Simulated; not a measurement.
# HfSeS (2H monolayer (Janus)): band gap by G0W0 on PBE, part 2 of 2

How far does one-shot GW move the PBE gap of HfSeS (2H monolayer (Janus))?

PBE, then G0W0 on it, plane waves, PAW. Known limits of the many-body steps: not at the basis limit; coarse mesh for a sheet; no spin-orbit coupling.

So far. Step 2 (The PBE band structure): The gap is indirect, with the least direct gap 0.31 eV higher. Step 3 (One-shot GW): The gap on the mesh goes from 1.02 eV to 1.90 eV, a correction of +0.88 eV. Between the two edge states, bare exchange in place of the xc potential would open the gap by 5.90 eV, and correlation takes back 5.02 eV. The start differs from the 0.98 eV found before because this mesh misses an edge.

## Step 3: One-shot GW (continued)

Level of this step: G0W0 on PBE, plane waves, PAW.

Limits: finite bands, cutoff and mesh; coarse mesh for a sheet; no spin-orbit coupling. v1 is the top filled band, c1 the lowest empty one. The levels before and after the correction (eV, zero at the valence-band top of each column):

|  | conduction bottom | valence top |
| --- | --- | --- |
| Kohn-Sham | 1.02 | 0.00 |
| G0W0 | 1.90 | 0.00 |

|  | level | occupation | energy (eV) |
| --- | --- | --- | --- |
| Kohn-Sham | Γ v2-v1 | 2 | 0.000 |
| Kohn-Sham | Γ c1 | 0 | 2.603 |
| Kohn-Sham | Γ c2 | 0 | 4.116 |
| Kohn-Sham | (0 -0.5 0) v2 | 2 | -0.334 |
| Kohn-Sham | (0 -0.5 0) v1 | 2 | -0.309 |
| Kohn-Sham | (0 -0.5 0) c1 | 0 | 1.015 |
| Kohn-Sham | (0 -0.5 0) c2 | 0 | 4.536 |
| G0W0 | Γ v2-v1 | 2 | 0.000 |
| G0W0 | Γ c1 | 0 | 3.625 |
| G0W0 | Γ c2 | 0 | 5.252 |
| G0W0 | (0 -0.5 0) v2 | 2 | -0.422 |
| G0W0 | (0 -0.5 0) v1 | 2 | -0.436 |
| G0W0 | (0 -0.5 0) c1 | 0 | 1.895 |
| G0W0 | (0 -0.5 0) c2 | 0 | 5.713 |

The parts of the quasiparticle energy at the two band edges (eV; QP = start + Σx + Σc − Vxc):

| run | edge | start | Σx | Σc | Vxc | Z | QP |
| --- | --- | --- | --- | --- | --- | --- | --- |
| G0W0 | valence top | -6.58 | -17.85 | 1.42 | -16.00 | 0.70 | -7.02 |
| G0W0 | conduction bottom | -5.57 | -9.33 | -3.60 | -13.38 | 0.72 | -5.12 |

The mesh misses an edge: the PBE gap is 1.02 eV on it and 0.98 eV over path and its own mesh together. Taking the shift of +0.88 eV as rigid gives 1.86 eV for the zone.

## Step 4: What spin-orbit coupling does to the gap

Spin-orbit coupling can split or shift the edges; a non-collinear run measures by how much.

This step: DFT, PBE with spin-orbit coupling, plane waves, PAW.

Input file input.yaml:

```yaml
crystal:
  lattice:
    - [3.6118095784, 0.0, 0.0]
    - [-1.8059047892, 3.1279188485, 0.0]
    - [0.0, 0.0, 29.7]
  atoms:
    - { symbol: Hf, position: [0.3333333333, 0.6666666667, 0.5039189621] }
    - { symbol: S, position: [0.6666666667, 0.3333333333, 0.5545646135] }
    - { symbol: Se, position: [0.6666666667, 0.3333333333, 0.4454353865] }
  periodic: [true, true, false]
kpoints:
  mp_grid: { grid: [9, 9, 1] }
  band_path:
    path:
      - [0, 0, 0]
      - [0.5, 0, 0]
      - [0.3333333333333, 0.3333333333333, 0]
      - [0, 0, 0]
    npoints: 10
hamiltonian:
  xc: pbe
scf:
  occupations: { method: fermi_dirac, width: 0.02 }
  n_extra_bands: 10
magnetization:
  noncollinear: true
  spin_orbit: true
output:
  eigenvalues: true
```

Run with:

```sh
$ dft run input.yaml --threads 8 --pin off --max-ram 13824MiB --backend cpu --events-out ev --progress --plain --runs-dir out
```

Numbers of over 12 decimals in the logs are rounded to 6 here.

Log:

```text
[...]
non-collinear run that drives no moment, with spin-orbit: no starting moment large enough to seed its density (crystal.atoms[].spin), no starting occupations that ask for one, no magnetisation constraint and no magnetic field, so the semilocal B_xc is pinned to zero
Crystal: 3 atoms, lattice volume = 335.534 Å³
Basis set: ecut = 420 eV, 6435 PW (Γ)
Bands: 58, of which v1, the nominal top of the filled ones, is band 48 counted from 1 (47 counted from 0)
Symmetry: 6 space group operations + 6 with time reversal
[...]
k-points: 12 of 81 (time reversal used)
Projection manifold: j_resolved (fully-relativistic pseudo-atomic orbitals)
[...]
SCF iter   1: F=—  HF=-22115.863268 eV  |F-HF|=—  |Δ(HF+E_count)|=         —  Δρ=2.24e-2  dr2=2.93e0  dr2_m=0.00e0 (ungated)  ethr=3.10e-3  |M|=0.00e0 ∫|m|=0.00e0 μB  |m|>n=0.0e0 m-floor=0.0e0 τ_xc=0.0e0  β_m=0.30  ⟨swp⟩=10.6  Hψ=4202  notcnv=0
[...]
spin=Noncollinear: Resta preconditioning applied to the charge; magnetization (m_x, m_y, m_z) channels mix plain (no charge-response kernel on spin).
SCF iter   2: F=—  HF=-22115.229340 eV  |F-HF|=—  |Δ(HF+E_count)|=   6.34e-1  Δρ=1.17e-2  dr2=5.75e-1  dr2_m=0.00e0 (ungated)  ethr=3.10e-3  |M|=0.00e0 ∫|m|=0.00e0 μB  |m|>n=0.0e0 m-floor=0.0e0 τ_xc=0.0e0  β_m=0.38  ⟨swp⟩=4.2  Hψ=1311  notcnv=0  defer=34
[...]
SCF iter  10: F=-22115.099195 eV  HF=-22115.099195 eV  |F-HF|=3.75e-9  |Δ(HF+E_count)|=   2.14e-7  Δρ=1.89e-6  dr2=1.53e-8  dr2_m=0.00e0 (ungated)  ethr=2.08e-10  |M|=0.00e0 ∫|m|=0.00e0 μB  |m|>n=0.0e0 m-floor=0.0e0 τ_xc=0.0e0  ⟨swp⟩=17.5  Hψ=3526  notcnv=0
SCF 1 converged in 10 iterations: F = -22115.099195 eV  dr2 = 1.53e-8
[...]
SCF converged after 10 iterations
Magnetization: |M| = 0.0000 μB,  M = (+0.0000, +0.0000, +0.0000) μB
Absolute magnetization: 0.0000 μB (∫|m|)
  site 0: m = (+0.0000, +0.0000, +0.0000) μB, |m| = 0.0000 μB  (R = 1.06 Å)
  site 1: m = (+0.0000, +0.0000, +0.0000) μB, |m| = 0.0000 μB  (R = 1.06 Å)
  site 2: m = (+0.0000, +0.0000, +0.0000) μB, |m| = 0.0000 μB  (R = 1.12 Å)
Free energy (F): -22115.099195 eV
[...]
Internal energy: -22115.099195 eV  (E = F + TS)
E sigma→0 (E₀):  -22115.099195 eV
Fermi energy:    -6.031491 eV
[...]
--- Band table (eV; the first three rows and the last of 12) ---
  k-point 0: bands = [... 44 lower, -6.6420, -6.6420, -6.4835, -6.4835, -3.9698, -3.9698, -2.5449, -2.5449, ... 6 higher]
  k-point 1: bands = [... 44 lower, -6.8559, -6.7368, -6.5969, -6.5787, -4.2388, -4.2349, -2.7226, -2.6078, ... 6 higher]
  k-point 2: bands = [... 44 lower, -7.0245, -7.0117, -6.7119, -6.6973, -4.9234, -4.9158, -2.7152, -2.5505, ... 6 higher]
  k-point 11: bands = [... 44 lower, -8.2608, -8.0913, -7.0553, -7.0212, -4.8472, -4.5595, -3.2543, -3.2516, ... 6 higher]
```

It took 23 s on 8 threads of Arm Neoverse V1, shared host; peak memory 2.8 GiB.

This step gave:

- filled bands: 48
- gap: 0.9090 eV
- valence top at: Γ
- conduction bottom at: k = (0.400, 0.000, 0.000)
- least direct gap: 1.203 eV
- cell height: 29.70 Å
- thickness between outer atoms: 3.241 Å
- ionisation potential (top face): 6.469 eV
- electron affinity (top face): 5.560 eV

The gap stands −0.07 eV against PBE.

With spin-orbit coupling the PBE gap goes from 0.981 eV to 0.909 eV, a change of −0.072 eV, read at the same corners and edge points and on the mesh. Added to the G0W0 gap, 1.861 eV (1.895 eV on the mesh, less 0.035 eV for edges off it), it gives 1.789 eV.

## Step 5: Results

| Quantity | Value |
| --- | --- |
| PBE gap | 0.98 eV, indirect |
| G0W0 gap on the mesh | 1.90 eV, from k = Γ to k = (0.000, -0.500, 0.000) |
| G0W0 gap over the zone (rigid shift) | 1.86 eV |
| with the spin-orbit change | 1.79 eV |
| GW settings | 6×6×1 mesh, 446 empty bands, screening to 70 eV |
| known limits | not at the basis limit; coarse mesh for a sheet |

G0W0 changes the gap by +0.88 eV, from 1.02 eV to 1.90 eV on the mesh: the valence edge shifts by −0.44 eV and the conduction edge by +0.44 eV on the run's own scale; in a sheet such absolute shifts are far from their band limit. Z is 0.70 and 0.72 at the edges, as usual for well-defined quasiparticles. The GW step took 2.7 min, about 57 times the 2.9 s of the PBE step. The run is at finite bands, cutoff and mesh; with a second rung (470 bands and 70 eV gave 1.90 eV, 843 bands and 105 eV 1.97 eV), a line in one over the bands estimates the limit at 2.07 eV on this mesh. The mesh in the plane is coarse for a sheet; gap and any exciton binding can still move on denser ones.

[Paths, hosts, dates, memory and timing lines, banners, echoed tables and standing remarks are left out of the program output.]

[Logs are printed without paths, hosts, clocks, repeated set-up lines and the standing remarks that a program may print on its own settings, such as how far it seeks lower states.]

[Runs of the session that timed out or met a known fault of the program may be left out.]

[Cells called generated may have been cut or substituted from an entry of the Crystallography Open Database or the Materials Project.]

[Hosts, paths, dates, database ids (printed as entryN), source tags and the programs' standing remarks are cut or masked in the printed files.]
